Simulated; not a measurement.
# Ca on Ti(0001): change of the work function, part 3 of 6

How does Ca on the top site change the work function of Ti(0001) as the layer fills?

Plane-wave DFT, PBE, built-in PAW (the session's first sound run).

So far, work function, upper face (eV): step 2 (the clean slab) 4.37.

### Step 3. Adsorbate added, k-mesh 4×4×1, coverage 0.111 ML (continued)

Running mean over 2.342 Å of the planar mean; the ramp of the sawtooth is left out. Table of electron's electrostatic potential energy less the Fermi level by z:

```
z (Å)  electron's electrostatic potential energy less the Fermi level (eV)
  3.5                                                                 4.42
  4.0                                                                 4.41
  4.5                                                                 4.41
  5.0                                                                 4.40
  5.5                                                                 4.36
  6.0                                                                 4.23
  6.5                                                                 3.88
  7.0                                                                 2.89
  7.5                                                                0.378
  8.0                                                                -3.14
  8.5                                                                -5.86
  9.0                                                                -6.74
  9.5                                                                -6.71
 10.0                                                                -6.59
 10.5                                                                -6.56
 11.0                                                                -6.58
 11.5                                                                -6.57
 12.0                                                                -6.43
 12.5                                                                -6.32
 13.0                                                                -6.37
 13.5                                                                -6.59
 14.0                                                                -6.92
 14.5                                                                -7.39
 15.0                                                                -7.47
 15.5                                                                -7.13
 16.0                                                                -6.69
 16.5                                                                -5.60
 17.0                                                                -3.10
 17.5                                                               -0.335
 18.0                                                                 1.34
 18.5                                                                 1.80
 19.0                                                                 1.92
 19.5                                                                 2.16
 20.0                                                                 2.50
 20.5                                                                 2.69
 21.0                                                                 2.76
 21.5                                                                 2.78
 22.0                                                                 2.80
 22.5                                                                 2.80
 23.0                                                                 2.80
 23.5                                                                 2.80
 24.0                                                                 2.80
 24.5                                                                 2.80
 25.0                                                                 2.80
```

The relaxation took 10 steps and lowered the energy by 1.1 eV; the largest force on the free atoms ends at 0.0089 eV/Å.

The covered face has 2.80 eV, -1.57 eV against the clean one; the bare back face has moved by -0.01 eV, a measure of how thin the slab is.

### Step 4. The covered slab, k-mesh 6×6×1, coverage 0.25 ML

System of this step: Ca/Ti(0001). The cell holds 17 atoms: 16 Ti and 1 Ca. Cell: a = 5.900 Å, b = 5.900 Å, c = 28.449 Å, α = 90.0°, β = 90.0°, γ = 60.0°. Vacuum lies along c.

Another coverage, to see how the dipoles act on each other as their distance changes.

Contents of input.yaml:

```yaml
crystal:
  lattice:
    - [5.9, 0.0, 0.0]
    - [2.95, 5.1095498824, 0.0]
    - [0.0, 0.0, 28.4492788465]
  atoms:
    - { symbol: Ti, position: [0.3333333333, 0.3333333333, 0.3163524829] }
    - { symbol: Ti, position: [0.0, 0.0, 0.398684974] }
    - { symbol: Ti, position: [0.3333333333, 0.3333333333, 0.4834078222] }
    - { symbol: Ti, position: [0.0, 0.0, 0.5596373438] }
    - { symbol: Ti, position: [0.3333333333, 0.8333333333, 0.3163524829] }
    - { symbol: Ti, position: [0.0, 0.5, 0.398684974] }
    - { symbol: Ti, position: [0.3333333333, 0.8333333333, 0.4834078222] }
    - { symbol: Ti, position: [0.0, 0.5, 0.5596373438] }
    - { symbol: Ti, position: [0.8333333333, 0.3333333333, 0.3163524829] }
    - { symbol: Ti, position: [0.5, 0.0, 0.398684974] }
    - { symbol: Ti, position: [0.8333333333, 0.3333333333, 0.4834078222] }
    - { symbol: Ti, position: [0.5, 0.0, 0.5596373438] }
    - { symbol: Ti, position: [0.8333333333, 0.8333333333, 0.3163524829] }
    - { symbol: Ti, position: [0.5, 0.5, 0.398684974] }
    - { symbol: Ti, position: [0.8333333333, 0.8333333333, 0.4834078222] }
    - { symbol: Ti, position: [0.5, 0.5, 0.5596373438] }
    - { symbol: Ca, position: [0.0, 0.0, 0.6836475171] }
kpoints:
  mp_grid: { grid: [6, 6, 1] }
hamiltonian:
  xc: pbe
scf:
  occupations: { method: fermi_dirac, width: 0.1 }
  convergence: { dr2_threshold: 1.0e-08 }
efield:
  axis: 3
  dipole_correction: true
  ramp_position: 0.97
  ramp_width: 0.06
relax:
  f_tol: 0.02
  max_steps: 60
  constraints: [{ sites: [0, 1, 4, 5, 8, 9, 12, 13] }]
output:
  bader: true
  dos: { projected: true, e_range: [-8, 4] }
  write_potential: true
  write_density: true
  volumetric_format: npy
  elf: true
```

On the command line:

```bash
$ dft run input.yaml --threads 8 --pin off --max-ram 12288MiB --backend cpu --events-out ev --progress --plain --runs-dir out
```

Numbers of over 12 decimals in the logs are rounded to 6 here.

The log of the run:

```text
[...]
Crystal: 17 atoms, lattice volume = 857.642 Å³
Basis set: ecut = 420 eV, 16703 PW (Γ), exchange–correlation on 80×80×384 points (8 copies of the dense FFT grid, shifted against one another)
Bands: 122, of which v1, the nominal top of the filled ones, is band 101 counted from 1 (100 counted from 0)
Symmetry: 6 space group operations
[...]
k-points: 7 of 36 (time reversal used)
[...]
SCF iter   1: F=—  HF=-41805.455168 eV  |F-HF|=—  |Δ(HF+E_count)|=         —  Δρ=1.47e-2  dr2=9.92e1  ethr=1.77e-3  p=0.496 e·Å  D=1.05e-1 V/Å  ΔV_dip=-2.98 eV  dr2_dipole=7.50e1  V_vac-E_F(+/−)=1.24/4.22 eV  ⟨swp⟩=16.1  Hψ=5528  notcnv=0
[...]
SCF iter  13: F=-41804.226395 eV  HF=-41804.226395 eV  |F-HF|=3.40e-9  |Δ(HF+E_count)|=   1.49e-8  Δρ=2.35e-7  dr2=3.03e-9  ethr=4.95e-12  p=0.277 e·Å  D=5.84e-2 V/Å  ΔV_dip=-1.66 eV  dr2_dipole=2.18e-9  V_vac-E_F(+/−)=2.76/4.42 eV  ⟨swp⟩=15.7  Hψ=7996  notcnv=0
SCF 1 converged in 13 iterations: F = -41804.226395 eV  dr2 = 3.03e-9
[...]
relax step   1: F+E_penalty+E_count = -41804.22639538 eV  Δ(F+E_penalty+E_count) = +0.000e0 eV  max|allowed force component| = 1.182e0 eV/Å  Δτ_max = 0.0000 Å  (13 SCF iters, accepted)
[...]
SCF iter  10: F=-41804.515935 eV  HF=-41804.515935 eV  |F-HF|=9.46e-10  |Δ(HF+E_count)|=   4.88e-9  Δρ=7.37e-7  dr2=7.67e-9  ethr=1.00e-12  p=0.307 e·Å  D=6.48e-2 V/Å  ΔV_dip=-1.84 eV  dr2_dipole=9.85e-10  V_vac-E_F(+/−)=2.57/4.41 eV  ⟨swp⟩=9.6  Hψ=7279  notcnv=0
SCF 2 converged in 10 iterations: F = -41804.515935 eV  dr2 = 7.67e-9
relax step   2: F+E_penalty+E_count = -41804.51593513 eV  Δ(F+E_penalty+E_count) = -2.895e-1 eV  max|allowed force component| = 1.310e0 eV/Å  Δτ_max = 0.1947 Å  (10 SCF iters, accepted)
SCF iter   1: F=—  HF=-41804.834056 eV  |F-HF|=—  |Δ(HF+E_count)|=         —  Δρ=3.82e-3  dr2=1.15e0  ethr=2.33e-3  p=0.307 e·Å  D=6.48e-2 V/Å  ΔV_dip=-1.84 eV  dr2_dipole=7.60e-2  V_vac-E_F(+/−)=2.58/4.42 eV  ⟨swp⟩=5.3  Hψ=1806  notcnv=0
[...]
SCF iter  10: F=-41804.792561 eV  HF=-41804.792561 eV  |F-HF|=5.28e-9  |Δ(HF+E_count)|=   2.29e-8  Δρ=6.42e-7  dr2=8.51e-9  ethr=4.95e-12  p=0.340 e·Å  D=7.16e-2 V/Å  ΔV_dip=-2.04 eV  dr2_dipole=1.23e-9  V_vac-E_F(+/−)=2.37/4.41 eV  ⟨swp⟩=10.4  Hψ=6881  notcnv=0
SCF 3 converged in 10 iterations: F = -41804.792561 eV  dr2 = 8.51e-9
[...]
relax step   3: F+E_penalty+E_count = -41804.79256149 eV  Δ(F+E_penalty+E_count) = -2.766e-1 eV  max|allowed force component| = 1.167e0 eV/Å  Δτ_max = 0.1924 Å  (10 SCF iters, accepted)
[...]
relax step   4: F+E_penalty+E_count = -41805.00635871 eV  Δ(F+E_penalty+E_count) = -2.138e-1 eV  max|allowed force component| = 8.256e-1 eV/Å  Δτ_max = 0.1950 Å  (9 SCF iters, accepted)
[...]
relax step   5: F+E_penalty+E_count = -41805.14401131 eV  Δ(F+E_penalty+E_count) = -1.377e-1 eV  max|allowed force component| = 4.881e-1 eV/Å  Δτ_max = 0.2000 Å  (9 SCF iters, accepted)
[...]
relax step   6: F+E_penalty+E_count = -41805.18941251 eV  Δ(F+E_penalty+E_count) = -4.540e-2 eV  max|allowed force component| = 8.403e-2 eV/Å  Δτ_max = 0.1867 Å  (9 SCF iters, accepted)
SCF iter   1: F=—  HF=-41805.190594 eV  |F-HF|=—  |Δ(HF+E_count)|=         —  Δρ=5.30e-4  dr2=6.59e-3  ethr=4.72e-5  p=0.365 e·Å  D=7.70e-2 V/Å  ΔV_dip=-2.19 eV  dr2_dipole=1.10e-4  V_vac-E_F(+/−)=2.23/4.42 eV  ⟨swp⟩=2.0  Hψ=1325  notcnv=0
[...]
SCF iter   7: F=-41805.190191 eV  HF=-41805.190191 eV  |F-HF|=1.25e-8  |Δ(HF+E_count)|=   3.83e-8  Δρ=5.69e-7  dr2=4.35e-9  ethr=4.95e-12  p=0.365 e·Å  D=7.70e-2 V/Å  ΔV_dip=-2.19 eV  dr2_dipole=5.31e-12  V_vac-E_F(+/−)=2.22/4.42 eV  ⟨swp⟩=9.4  Hψ=6636  notcnv=0
SCF 7 converged in 7 iterations: F = -41805.190191 eV  dr2 = 4.35e-9
relax step   7: F+E_penalty+E_count = -41805.19019124 eV  Δ(F+E_penalty+E_count) = -7.787e-4 eV  max|allowed force component| = 8.903e-3 eV/Å  Δτ_max = 0.0088 Å  (7 SCF iters, accepted)
[...]
WARN: The output density's exchange-correlation potential varies sharply where the density is thin. Do not read a vacuum level from v_tot or v_xc, or from such a field of the output density. On a cell that repeats whose density bears no net charge and no dipole along the vacuum's axis use v_es (v_loc + v_h of the components); under efield.dipole_correction with no amplitude use v_es + v_field, which holds any externa [...]
SCF converged after 7 iterations
Free energy (F): -41805.190191 eV
[...]
Internal energy: -41804.195378 eV  (E = F + TS)
E sigma→0 (E₀):  -41804.692784 eV
Entropy (-TS):   -0.994813 eV (-58.518 meV/atom)
Fermi energy:    2.612165 eV
Dipole field:    D = 0.077036 V/Å  (p = 0.365124 e·Å, saw-weighted, corrected)
Work function:   Φ+ = 2.2234 eV   Φ− = 4.4151 eV
[...]
--- Forces (eV/Å), atoms counted from 1 ---
  atom   1  Ti     0.00000000     0.00000000     0.59581002
  atom   2  Ti    -0.00000000    -0.00000000    -0.75631850
  atom   3  Ti    -0.00000000     0.00000000     0.00091439
  atom   4  Ti    -0.00000000    -0.00000000     0.00204500
  atom   5  Ti    -0.03628714     0.02095039     0.57479122
  atom   6  Ti     0.05821254    -0.03360903    -0.52226855
  atom   7  Ti     0.00771060    -0.00445171    -0.00018480
  atom   8  Ti     0.00734235    -0.00423911     0.00035781
  atom   9  Ti     0.00000000    -0.04190078     0.57479122
  atom  10  Ti    -0.00000000     0.06721805    -0.52226855
  atom  11  Ti    -0.00000000     0.00890343    -0.00018480
  atom  12  Ti     0.00000000     0.00847822     0.00035781
  atom  13  Ti     0.03628714     0.02095039     0.57479122
  atom  14  Ti    -0.05821254    -0.03360903    -0.52226855
  atom  15  Ti    -0.00771060    -0.00445171    -0.00018480
  atom  16  Ti    -0.00734235    -0.00423911     0.00035781
  atom  17  Ca    -0.00000000     0.00000000    -0.00053231
  max |Σ_I F_I| component: 5.66e-6 eV/Å
--- Band table (eV; the first three rows and the last of 7) ---
  k-point 0: bands = [... 97 lower, 2.6956, 2.9442, 2.9678, 2.9678, 2.9685, 3.1078, 3.1766, 3.1766, ... 17 higher]
  k-point 1: bands = [... 97 lower, 2.6756, 2.7551, 2.8261, 2.8559, 2.8595, 2.9908, 3.0916, 3.0983, ... 17 higher]
  k-point 2: bands = [... 97 lower, 2.4173, 2.5024, 2.6157, 2.6168, 2.6762, 2.7016, 2.8091, 2.8517, ... 17 higher]
  k-point 6: bands = [... 97 lower, 2.2182, 2.2459, 2.3014, 2.3336, 2.3583, 2.5475, 2.5615, 2.5743, ... 17 higher]
--- Relaxed structure (7 steps of the walk, 7 accepted, 0 SCFs on fresh bases) ---
  F+E_penalty+E_count = -41805.19019124 eV   max|allowed force component| = 8.903e-3 eV/Å
  atoms:
    - { symbol: Ti, position: [0.333333, 0.333333, 0.3163524829] }
    - { symbol: Ti, position: [0, 0, 0.398684974] }
    - { symbol: Ti, position: [0.333333, 0.333333, 0.486481] }
    - { symbol: Ti, position: [-4.817429758039813e-18, 0, 0.551844] }
    - { symbol: Ti, position: [0.333333, 0.833333, 0.3163524829] }
    - { symbol: Ti, position: [0.0, 0.5, 0.398684974] }
    - { symbol: Ti, position: [0.344550, 0.827725, 0.481548] }
    - { symbol: Ti, position: [-0.00524448, 0.502622, 0.563975] }
    - { symbol: Ti, position: [0.833333, 0.333333, 0.3163524829] }
    - { symbol: Ti, position: [0.5, 0, 0.398684974] }
    - { symbol: Ti, position: [0.827725, 0.344550, 0.481548] }
    - { symbol: Ti, position: [0.502622, -0.00524448, 0.563975] }
    - { symbol: Ti, position: [0.833333, 0.833333, 0.3163524829] }
    - { symbol: Ti, position: [0.500000, 0.5, 0.398684974] }
    - { symbol: Ti, position: [0.827725, 0.827725, 0.481548] }
    - { symbol: Ti, position: [0.502622, 0.502622, 0.563975] }
    - { symbol: Ca, position: [-2.1100217198368375e-17, 0, 0.649513] }
--- Bader charges: 17 sites ---
  site symbol  charge [e]  shift [e] shared [e]
     0     Ti     -0.0580     0.0000    -0.0688
     1     Ti      0.0719     0.0000     0.0719
     2     Ti      0.2170     0.0000     0.2164
     3     Ti     -0.7760     0.0000    -0.7760
     4     Ti     -0.0619     0.0000    -0.0619
     5     Ti      0.0632     0.0000     0.0613
     6     Ti     -0.0459     0.0000    -0.0459
     7     Ti     -0.0610     0.0000    -0.0610
     8     Ti     -0.0619     0.0000    -0.0619
     9     Ti      0.0633     0.0000     0.0614
    10     Ti     -0.0459     0.0000    -0.0459
    11     Ti     -0.0610     0.0000    -0.0610
    12     Ti     -0.0619     0.0000    -0.0619
    13     Ti      0.0636     0.0000     0.0617
    14     Ti     -0.0566     0.0000    -0.0566
    15     Ti     -0.0609     0.0000    -0.0609
    16     Ca      0.8891     0.0000     0.8891
  maxima off the nuclei: 1, with 0.0172 electrons
  on the straight line to a nucleus their density falls by 2.1e-5 of itself; PAW files or a low cutoff
  can make one that falls by little (a run on other files and one at a higher cutoff tell): if they did, read the shared
  charge, to which what the maxima have on the atom's side is counted
  estimated error of the sums over rays = 6.6e-4 e
```

It took 1.8 min on 8 threads of Intel Xeon Platinum 8223CL at 3.00GHz (Skylake/Cascade Lake), shared host; peak memory 3.6 GiB; 14 min of CPU time.

Step by step:

```
step  energy less that of the first step (eV)  largest force component (eV/Å)
   1                                   0.0000                          1.1823
   2                                  -0.2895                          1.3105
   3                                  -0.5662                          1.1670
   4                                  -0.7800                          0.8256
   5                                  -0.9176                          0.4881
   6                                  -0.9630                          0.0840
   7                                  -0.9638                          0.0089
```

The run keeps the 6 symmetry operations that it works with, so distortions that break them were not tested.

The atoms that moved most (Å):

```
atom      dx      dy      dz  length
Ca17   0.000   0.000  -0.971   0.971
 Ti4   0.000   0.000  -0.222   0.222
Ti12   0.000  -0.027   0.123   0.126
 Ti8  -0.023   0.013   0.123   0.126
Ti16   0.023   0.013   0.123   0.126
 Ti3   0.000   0.000   0.087   0.087
Ti15  -0.050  -0.029  -0.053   0.078
 Ti7   0.050  -0.029  -0.053   0.078
```

This step gave:

* energy at zero smearing: -41804.6928 eV
* work function, upper face: 2.223 eV
* work function, lower face: 4.415 eV
* dipole along the normal: 0.3651 e·Å
* step between the vacuum levels: -2.192 eV

Running mean over 2.342 Å of the planar mean; the ramp of the sawtooth is left out. The electron's electrostatic potential energy less the Fermi level by z:

z (Å), electron's electrostatic potential energy less the Fermi level (eV) and a bar from the least value:
```
      3.5       4.41 ##############################
      4.0       4.41 ##############################
      4.5       4.41 ##############################
      5.0       4.40 ##############################
      5.5       4.36 ##############################
      6.0       4.23 ##############################
      6.5       3.88 #############################
      7.0       2.88 ##########################
      7.5       0.38 ####################
      8.0      -3.14 ###########
      8.5      -5.86 ####
      9.0      -6.73 #
      9.5      -6.70 #
     10.0      -6.59 ##
     10.5      -6.55 ##
     11.0      -6.57 ##
     11.5      -6.57 ##
     12.0      -6.44 ##
     12.5      -6.34 ##
     13.0      -6.38 ##
     13.5      -6.58 ##
     14.0      -6.87 #
     14.5      -7.23 
     15.0      -7.24 
     15.5      -6.93 #
     16.0      -6.58 ##
     16.5      -5.67 ####
     17.0      -3.67 #########
     17.5      -1.65 ##############
     18.0      -0.56 #################
     18.5      -0.38 ##################
     19.0      -0.31 ##################
     19.5       0.27 ###################
     20.0       1.19 ######################
     20.5       1.77 #######################
     21.0       2.02 ########################
     21.5       2.13 ########################
     22.0       2.18 ########################
     22.5       2.21 ########################
     23.0       2.22 ########################
     23.5       2.22 ########################
     24.0       2.22 ########################
     24.5       2.22 ########################
     25.0       2.22 ########################
```

The density of states has structure finer than the step of the table below, so its rows give means over 0.25 eV, whole bins alone (the curve runs from -8 to 0.81 eV). Peaks (eV: height): -2.350: 44.9, -0.810: 47.2, -0.720: 73.6, -0.660: 43.2, -0.060: 54.3, 0.690: 43.9, 0.780: 68.2.

The density of states by energy, zero at the Fermi level; means over each step:

```
energy (eV)  density of states (states/eV a cell)
      -6.00                                     0
      -5.75                                 0.186
      -5.50                                  1.08
      -5.25                                  1.16
      -5.00                                  1.15
      -4.75                                  1.84
      -4.50                                  2.97
      -4.25                                  2.38
      -4.00                                  2.50
      -3.75                                  3.92
      -3.50                                  4.18
      -3.25                                  3.33
      -3.00                                  5.79
      -2.75                                  9.40
      -2.50                                  6.70
      -2.25                                  17.7
      -2.00                                  18.0
      -1.75                                  20.2
      -1.50                                  17.1
      -1.25                                  22.2
      -1.00                                  20.8
      -0.75                                  40.7
      -0.50                                  13.8
      -0.25                                  28.1
       0.00                                  32.5
       0.25                                  31.0
       0.50                                  30.7
```

Projected DOS per atom over height of the atomic layer and energy from the Fermi level. Layers: Ti4 Ti4 Ti4 Ti4 Ca from below.

Values in states/eV, 22 rows by 5 columns, each cell a mean:
```
2.58 2.05 1.85 2.06 0.50
2.65 1.44 1.26 1.83 0.17
2.24 1.15 1.10 1.83 0.26
1.43 1.63 1.32 1.37 0.19
1.61 1.27 1.43 1.91 0.88
0.95 1.09 1.21 1.29 0.83
1.08 1.36 1.40 1.09 0.10
0.78 1.22 1.29 0.83 0.13
0.36 0.45 0.48 0.37 0.10
0.32 0.36 0.37 0.34 0.05
0.27 0.23 0.24 0.27 0.08
0.18 0.24 0.23 0.19 0.02
0.15 0.17 0.16 0.16 0.02
0.13 0.18 0.18 0.14 0.02
0.04 0.11 0.11 0.04 0.00
0.03 0.10 0.10 0.04 0.00
0.00 0.01 0.01 0.01 0.00
0.00 0.00 0.00 0.00 0.00
0.00 0.00 0.00 0.00 0.00
0.00 0.00 0.00 0.00 0.00
0.00 0.00 0.00 0.00 0.00
0.00 0.00 0.00 0.00 0.00
```
Columns: height of the atomic layer (Å) from 9 to 18.5 (not evenly spaced); rows upwards: energy from the Fermi level (eV) from -7.96 to 0.745.

ELF in the ca plane at fractional y = 0.000, with atoms of Ti and Ca within 0.2 Å of it. It is the smooth field of the valence electrons, not physical close to the nuclei.

Ten even steps from '0' (0.00) to '9' (0.85), each cell a mean:
```
67425536424677625536410499996102454210000000
24422564223333422565222269984112553210000000
11332121232111222221255213431013442100000000
21254323541122124322467410000123321000000000
21243222342122134322235642111223210000000000
22321342133111242134312344322221100000000000
45424666325444652466630123332211000000000000
77526415526778862641650022222110000000000000
67425536425667762553640122322211000000000000
23422564224222442256511233332221100000000000
11332121232111134222123543212222110000000000
21254323541122135432357531000123321000000000
21243212442121123212466311110023432100000000
22321342133212221343233147862013543200000000
45424666324556524666311389996102554210000000
77526415525788625415510499997202454210000000
```
Columns run along c (16.0 Å, from fractional 0.33 to 0.89 of the cell), rows up along a (5.9 Å). Atoms in or near the plane, at fractional coordinates: Ti at (0.40, 0.00), Ti at (0.55, 0.00), Ti at (0.40, 0.50), Ti at (0.56, 0.50), Ca at (0.65, 0.00).

[end of part 3 of 6]

[Logs are printed without paths, hosts, clocks, repeated set-up lines and the standing remarks that a program may print on its own settings, such as how far it seeks lower states.]

[Hosts, paths, dates, database ids (printed as entryN), source tags and the programs' standing remarks are cut or masked in the printed files.]

[Maps of the electrostatic potential energy from the program leave out the sawtooth potential of an applied field or a dipole correction, so their vacuum need not be flat; planar profiles and work functions include it.]

[The density of states shown here was stored with 400 of the rows of the run's finer table, so its peaks can read low, often by over a quarter, or be missed, and its means over a window can be off by a tenth or more.]
